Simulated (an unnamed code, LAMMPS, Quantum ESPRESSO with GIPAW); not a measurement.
# Si11B4O28: from melt to NMR spectrum, part 2 of 3

LAMMPS, the unnamed code and Quantum ESPRESSO with GIPAW; PBE.

So far: A classical quench; Relaxing the model.

### Step 3. Field gradients

Nuclei with spin above ½ feel the field gradient, which sets the width and offset of their lines. It is a ground-state property, so one SCF run gives it.

This step: DFT, PBE, plane waves, PAW, scalar-relativistic, field gradients; PAW set soft_1, on the relaxed atoms.

Contents of input.yaml:

```yaml
crystal:
  lattice:
    - [7.76449096, -0.11512721, -0.31421031]
    - [-0.11512721, 8.76885289, 0.15191257]
    - [-0.31421031, 0.15191257, 8.81858155]
  atoms:
    - { symbol: Si, position: [0.23180997, 0.91780582, 0.27210489] }
    - { symbol: Si, position: [0.33590977, 0.81601364, 0.84475216] }
[... 35 atom lines left out ...]
    - { symbol: O, position: [0.89744042, 0.49581192, 0.26269189] }
    - { symbol: O, position: [0.71354614, 0.3775582, 0.48428138] }
    - { symbol: O, position: [0.31082556, 0.40881657, 0.058829] }
    - { symbol: O, position: [0.64519209, 0.48530135, 0.03947544] }
    - { symbol: O, position: [0.18647807, 0.92511522, 0.8977908] }
    - { symbol: O, position: [0.46734886, 0.57834238, 0.26232734] }
  symmetry: { detect: false }
kpoints:
  mp_grid: { grid: [2, 2, 2] }
scf:
  occupations: { method: fixed }
hamiltonian:
  xc: pbe
  pseudopotentials: { kind: paw, frozen_core: stored, paw: { folder: soft_1 } }
output:
  forces: true
  stress: true
  efg: { quadrupole_moments_barn: { B: 0.04059, O: -0.02558 } }
  write_density: true
  write_potential: true
  elf: true
  volumetric_format: npy
```

On the command line:

```sh
$ dft run input.yaml --threads 6 --pin off --max-ram 15360MiB --backend cpu --events-out ev --progress --plain --runs-dir out
```

Log:

```text
[... set-up, SCF cycles and energies left out ...]
--- PAW observables at the nuclei: V_zz in 10²¹ V/m², potentials from the cell's mean, atoms counted from 1 ---
  atom   1  Si V_zz =    +1.342608   η = 0.7378   by run symmetry: not_imposed
            electrostatic potential = -1352.796279 V   contact ρ = none
  atom   2  Si V_zz =    +1.558448   η = 0.5591   by run symmetry: not_imposed
            electrostatic potential = -1352.784953 V   contact ρ = none
  atom   3  Si V_zz =    +1.530947   η = 0.8527   by run symmetry: not_imposed
            electrostatic potential = -1352.492790 V   contact ρ = none
  atom   4  Si V_zz =    +2.739493   η = 0.3765   by run symmetry: not_imposed
            electrostatic potential = -1352.839209 V   contact ρ = none
  atom   5  Si V_zz =    -1.439399   η = 0.9806   by run symmetry: not_imposed
            electrostatic potential = -1352.903375 V   contact ρ = none
  atom   6  Si V_zz =    +0.965854   η = 0.8736   by run symmetry: not_imposed
            electrostatic potential = -1352.887074 V   contact ρ = none
  atom   7  Si V_zz =    -1.161455   η = 0.3152   by run symmetry: not_imposed
            electrostatic potential = -1352.751516 V   contact ρ = none
  atom   8  Si V_zz =    -0.613358   η = 0.4426   by run symmetry: not_imposed
            electrostatic potential = -1352.592523 V   contact ρ = none
  atom   9  Si V_zz =    +1.530036   η = 0.9161   by run symmetry: not_imposed
            electrostatic potential = -1353.148929 V   contact ρ = none
  atom  10  Si V_zz =    -1.326828   η = 0.3391   by run symmetry: not_imposed
            electrostatic potential = -1352.884085 V   contact ρ = none
  atom  11  Si V_zz =    +0.910769   η = 0.3763   by run symmetry: not_imposed
            electrostatic potential = -1352.786275 V   contact ρ = none
  atom  12  B  V_zz =    +2.627194   η = 0.1392   by run symmetry: not_imposed   C_q = +2.5785 MHz
            electrostatic potential = -318.406669 V   contact ρ = none
  atom  13  B  V_zz =    +2.357075   η = 0.0976   by run symmetry: not_imposed   C_q = +2.3134 MHz
            electrostatic potential = -318.024106 V   contact ρ = none
  atom  14  B  V_zz =    +2.535850   η = 0.1563   by run symmetry: not_imposed   C_q = +2.4888 MHz
            electrostatic potential = -318.269914 V   contact ρ = none
  atom  15  B  V_zz =    +2.481550   η = 0.1694   by run symmetry: not_imposed   C_q = +2.4355 MHz
            electrostatic potential = -318.275220 V   contact ρ = none
  atom  16  O  V_zz =   +11.031216   η = 0.0857   by run symmetry: not_imposed   C_q = -6.8230 MHz
            electrostatic potential = -617.383512 V   contact ρ = none
  atom  17  O  V_zz =   +10.820669   η = 0.1109   by run symmetry: not_imposed   C_q = -6.6928 MHz
            electrostatic potential = -617.523317 V   contact ρ = none
  atom  18  O  V_zz =   +10.373328   η = 0.0914   by run symmetry: not_imposed   C_q = -6.4161 MHz
            electrostatic potential = -617.499069 V   contact ρ = none
  atom  19  O  V_zz =    +8.406753   η = 0.5796   by run symmetry: not_imposed   C_q = -5.1998 MHz
            electrostatic potential = -617.748779 V   contact ρ = none
  atom  20  O  V_zz =    +8.488732   η = 0.4183   by run symmetry: not_imposed   C_q = -5.2505 MHz
            electrostatic potential = -617.759496 V   contact ρ = none
  atom  21  O  V_zz =   +11.845931   η = 0.1221   by run symmetry: not_imposed   C_q = -7.3270 MHz
            electrostatic potential = -617.537647 V   contact ρ = none
  atom  22  O  V_zz =    +9.242002   η = 0.6298   by run symmetry: not_imposed   C_q = -5.7164 MHz
            electrostatic potential = -617.533034 V   contact ρ = none
  atom  23  O  V_zz =   +10.754766   η = 0.4486   by run symmetry: not_imposed   C_q = -6.6521 MHz
            electrostatic potential = -617.443015 V   contact ρ = none
  atom  24  O  V_zz =   +10.814005   η = 0.5365   by run symmetry: not_imposed   C_q = -6.6887 MHz
            electrostatic potential = -617.499227 V   contact ρ = none
  atom  25  O  V_zz =   +11.535995   η = 0.0302   by run symmetry: not_imposed   C_q = -7.1353 MHz
[...]
atom  26  O  V_zz =   +10.580746   η = 0.2901   by run symmetry: not_imposed   C_q = -6.5444 MHz
[...]
atom  27  O  V_zz =   +10.445788   η = 0.2769   by run symmetry: not_imposed   C_q = -6.4609 MHz
[...]
atom  28  O  V_zz =   +11.942900   η = 0.5018   by run symmetry: not_imposed   C_q = -7.3869 MHz
[...]
atom  29  O  V_zz =   +10.271536   η = 0.1226   by run symmetry: not_imposed   C_q = -6.3532 MHz
[...]
atom  30  O  V_zz =   +10.320371   η = 0.4106   by run symmetry: not_imposed   C_q = -6.3834 MHz
[...]
atom  31  O  V_zz =   +10.686067   η = 0.6190   by run symmetry: not_imposed   C_q = -6.6096 MHz
[...]
atom  32  O  V_zz =   +10.571425   η = 0.5100   by run symmetry: not_imposed   C_q = -6.5387 MHz
[...]
atom  33  O  V_zz =    +9.714795   η = 0.7928   by run symmetry: not_imposed   C_q = -6.0088 MHz
[...]
atom  34  O  V_zz =   +10.409460   η = 0.3895   by run symmetry: not_imposed   C_q = -6.4385 MHz
[...]
atom  35  O  V_zz =   +10.764234   η = 0.0784   by run symmetry: not_imposed   C_q = -6.6579 MHz
[...]
atom  36  O  V_zz =    +9.790924   η = 0.1378   by run symmetry: not_imposed   C_q = -6.0559 MHz
            electrostatic potential = -617.613620 V   contact ρ = none
  atom  37  O  V_zz =   +10.615055   η = 0.1728   by run symmetry: not_imposed   C_q = -6.5656 MHz
            electrostatic potential = -617.336550 V   contact ρ = none
  atom  38  O  V_zz =   +10.325472   η = 0.2404   by run symmetry: not_imposed   C_q = -6.3865 MHz
            electrostatic potential = -617.500696 V   contact ρ = none
  atom  39  O  V_zz =    +9.807308   η = 0.2301   by run symmetry: not_imposed   C_q = -6.0660 MHz
            electrostatic potential = -617.625590 V   contact ρ = none
  atom  40  O  V_zz =    +9.232858   η = 0.2641   by run symmetry: not_imposed   C_q = -5.7107 MHz
            electrostatic potential = -617.712772 V   contact ρ = none
  atom  41  O  V_zz =   +10.020498   η = 0.3245   by run symmetry: not_imposed   C_q = -6.1979 MHz
            electrostatic potential = -617.484069 V   contact ρ = none
  atom  42  O  V_zz =   +10.244147   η = 0.6180   by run symmetry: not_imposed   C_q = -6.3362 MHz
            electrostatic potential = -617.724465 V   contact ρ = none
  atom  43  O  V_zz =   +10.277330   η = 0.5743   by run symmetry: not_imposed   C_q = -6.3568 MHz
            electrostatic potential = -617.647873 V   contact ρ = none
--- Band table (eV; the first three rows and the last of 8) ---
[...]
```

It took 81 s on 6 threads of Intel Xeon at 2.30GHz, shared host; peak memory 2.9 GiB.

The largest coupling is 7.4 MHz, on O28 (bridging B-O-Si).

### Step 4. Ground state in pw.x

gipaw.x reads the ground state of pw.x, so the SCF is repeated there with files that carry the core reconstruction and a tight threshold. One k-point at (¼, ¼, ¼) stands for the zone, which converges faster than Γ at the same cost.

A patched development version of Quantum ESPRESSO. The PAW files were made with ld1.x from the pslibrary 1.0.0 recipes, with GIPAW reconstruction switched on.

Contents of scf.in:

```
&control
  calculation = 'scf'
  prefix = 'x'
  outdir = './tmp/'
  pseudo_dir = './'
/
&system
  ibrav = 0
  nat = 43
  ntyp = 3
  ecutwfc = 50
  ecutrho = 330
  nbnd = 112
  nosym = .true.
/
&electrons
  conv_thr = 1.0d-09
  mixing_beta = 0.7
  electron_maxstep = 100
/
ATOMIC_SPECIES
  Si 28.085 Si.pbe-n-kjpaw_psl.1.0.0-gipaw.UPF
  B 10.810 B.pbe-n-kjpaw_psl.1.0.0-gipaw.UPF
  O 15.999 O.pbe-n-kjpaw_psl.1.0.0-gipaw.UPF
CELL_PARAMETERS angstrom
  7.76449096 -0.11512721 -0.31421031
  -0.11512721 8.76885289 0.15191257
  -0.31421031 0.15191257 8.81858155
ATOMIC_POSITIONS crystal
  Si 0.23180997 0.91780582 0.27210489
  Si 0.33590977 0.81601364 0.84475216
  Si 0.86400711 0.90120099 0.08482164
  Si 0.20640447 0.55584867 0.62780229
  Si 0.84162577 0.51883817 0.43508267
  Si 0.45703670 0.54363845 0.08189361
  Si 0.15383349 0.37090505 0.93192057
  Si 0.84727645 0.53638477 0.08293212
  Si 0.06056108 0.03856165 0.51894166
  Si 0.73168547 0.19348355 0.48545977
  Si 0.68809196 0.96840593 0.76706399
  B 0.81368187 0.79075154 0.54998446
  B 0.57389594 0.01113578 0.24819489
  B 0.14625254 0.06895218 0.83978841
  B 0.34920655 0.61699209 0.36160943
  O 0.39965849 0.69430418 0.97859788
  O 0.86177695 0.71991155 0.05257745
  O 0.25622764 0.72408703 0.69641688
  O 0.92868276 0.16486044 0.44128305
  O 0.22668404 0.02302029 0.42123274
  O 0.05200753 0.94566573 0.16845337
  O 0.73186788 0.81567576 0.67804331
  O 0.59218437 0.11506847 0.36205671
  O 0.24117379 0.73797117 0.32845686
  O -0.02407648 0.44996116 0.97704253
  O 0.22099000 0.43069587 0.76852335
  O 0.81994109 0.98994371 0.91911639
  O 0.71490072 0.94949800 0.19196092
  O 0.49083164 0.93832935 0.80992628
  O 0.95640645 0.87423928 0.51410176
  O 0.41013101 -0.03443023 0.19286455
  O 0.12384134 0.09662162 0.68621002
  O 0.74616724 0.67937598 0.45505545
  O 0.13107179 0.18600676 0.93599778
  O 1.01057625 0.53254979 0.55451612
  O 0.33754590 0.53058646 0.49403207
  O 0.70229232 0.12016470 0.65564514
  O 0.89744042 0.49581192 0.26269189
  O 0.71354614 0.37755820 0.48428138
  O 0.31082556 0.40881657 0.05882900
  O 0.64519209 0.48530135 0.03947544
  O 0.18647807 0.92511522 0.89779080
  O 0.46734886 0.57834238 0.26232734
K_POINTS crystal
  1
  0.25 0.25 0.25 1
```

On the command line:

```sh
$ mpirun -np 6 pw.x -in scf.in > scf.out
```

Log:

```text
bravais-lattice index     =            0
     lattice parameter (alat)  =      14.6864  a.u.
     unit-cell volume          =    4044.0630 (a.u.)^3
     number of atoms/cell      =           43
     number of atomic types    =            3
     number of electrons       =       224.00
     number of Kohn-Sham states=          112
     kinetic-energy cutoff     =      50.0000  Ry
     charge density cutoff     =     330.0000  Ry
     scf convergence threshold =      1.0E-09
     mixing beta               =       0.7000
     number of iterations used =            8  plain     mixing
     Exchange-correlation= SLA-PW-PBX-PBC
                           (   1   4   3   4   0   0   0)
[...]
Si                4.00    28.08500     Si( 1.00)
     B                 3.00    10.81000     B ( 1.00)
     O                 6.00    15.99900     O ( 1.00)

     No symmetry found
[...]
number of k points=     1
[...]
Dense  grid:   409393 G-vectors     FFT dimensions: (  90,  96, 100)

     Smooth grid:   193125 G-vectors     FFT dimensions: (  72,  75,  75)

     Check: negative core charge=   -0.000003

     Initial potential from superposition of free atoms

     starting charge     223.9927, renormalised to     224.0000
     Starting wfcs are  172 randomized atomic wfcs

     Self-consistent Calculation

     iteration #  1     ecut=    50.00 Ry     beta= 0.70
     Davidson diagonalization with overlap
     ethr =  1.00E-02,  avg # of iterations =  2.0

     negative rho (up, down):  4.537E-05 0.000E+00

     total energy              =   -1721.94912273 Ry
     estimated scf accuracy    <      12.85494944 Ry

     iteration #  2     ecut=    50.00 Ry     beta= 0.70
     Davidson diagonalization with overlap
     ethr =  5.74E-03,  avg # of iterations =  7.0

     negative rho (up, down):  1.270E-04 0.000E+00

     total energy              =   -1729.77276574 Ry
     estimated scf accuracy    <       4.28766022 Ry

     iteration #  3     ecut=    50.00 Ry     beta= 0.70
     Davidson diagonalization with overlap
     ethr =  1.91E-03,  avg # of iterations =  2.0

     negative rho (up, down):  7.937E-05 0.000E+00

     total energy              =   -1729.59252951 Ry
     estimated scf accuracy    <       1.35108755 Ry

     iteration #  4     ecut=    50.00 Ry     beta= 0.70
     Davidson diagonalization with overlap
     ethr =  6.03E-04,  avg # of iterations =  6.0

     negative rho (up, down):  1.738E-04 0.000E+00

     total energy              =   -1730.57788289 Ry
     estimated scf accuracy    <       0.32700020 Ry

     iteration #  5     ecut=    50.00 Ry     beta= 0.70
     Davidson diagonalization with overlap
     ethr =  1.46E-04,  avg # of iterations =  5.0

     negative rho (up, down):  2.649E-04 0.000E+00

     total energy              =   -1730.69267570 Ry
     estimated scf accuracy    <       0.00890102 Ry

     iteration #  6     ecut=    50.00 Ry     beta= 0.70
     Davidson diagonalization with overlap
     ethr =  3.97E-06,  avg # of iterations = 12.0

     negative rho (up, down):  2.130E-04 0.000E+00

     total energy              =   -1730.72328497 Ry
     estimated scf accuracy    <       0.24764335 Ry

[...]
total energy              =   -1730.72576225 Ry
[...]
iteration # 21     ecut=    50.00 Ry     beta= 0.70
     Davidson diagonalization with overlap
     ethr =  4.40E-12,  avg # of iterations = 13.0

     negative rho (up, down):  2.637E-04 0.000E+00

     total energy              =   -1730.72576228 Ry
     estimated scf accuracy    <          5.2E-09 Ry

     iteration # 22     ecut=    50.00 Ry     beta= 0.70
     Davidson diagonalization with overlap
     ethr =  2.33E-12,  avg # of iterations =  2.0

     negative rho (up, down):  2.636E-04 0.000E+00

     total energy              =   -1730.72576228 Ry
     estimated scf accuracy    <          2.9E-09 Ry

     iteration # 23     ecut=    50.00 Ry     beta= 0.70
     Davidson diagonalization with overlap
     ethr =  1.28E-12,  avg # of iterations =  4.0

     negative rho (up, down):  2.636E-04 0.000E+00

     End of self-consistent calculation
     [one-electron energies left out]

!    total energy              =   -1730.72576228 Ry
     total all-electron energy =    -10798.200500 Ry
     estimated scf accuracy    <          1.3E-10 Ry

     The total energy is the sum of the following terms:
     one-electron contribution =    -713.57267106 Ry
     hartree contribution      =     471.71163932 Ry
     xc contribution           =    -293.18077429 Ry
     ewald contribution        =    -515.58897544 Ry
     one-center paw contrib.   =    -680.09498080 Ry

     convergence has been achieved in  23 iterations
[...]
JOB DONE.
```

(Part 2 of 3 ends here.)

[Banner, clock, file and message-heading lines were taken out of the pw.x and gipaw.x logs.]

[Logs are printed without paths, hosts, clocks, repeated set-up lines and the standing remarks that a program may print on its own settings, such as how far it seeks lower states.]

[Hosts, paths, dates, database ids (printed as entryN), source tags and the programs' standing remarks are cut or masked in the printed files.]

[Where a shifted k mesh is named, it is that of the shielding runs; field gradients and relaxations by the unnamed code can have run on the unshifted mesh.]

[This study's Quantum ESPRESSO runs used a patched development version (8.0dev).]
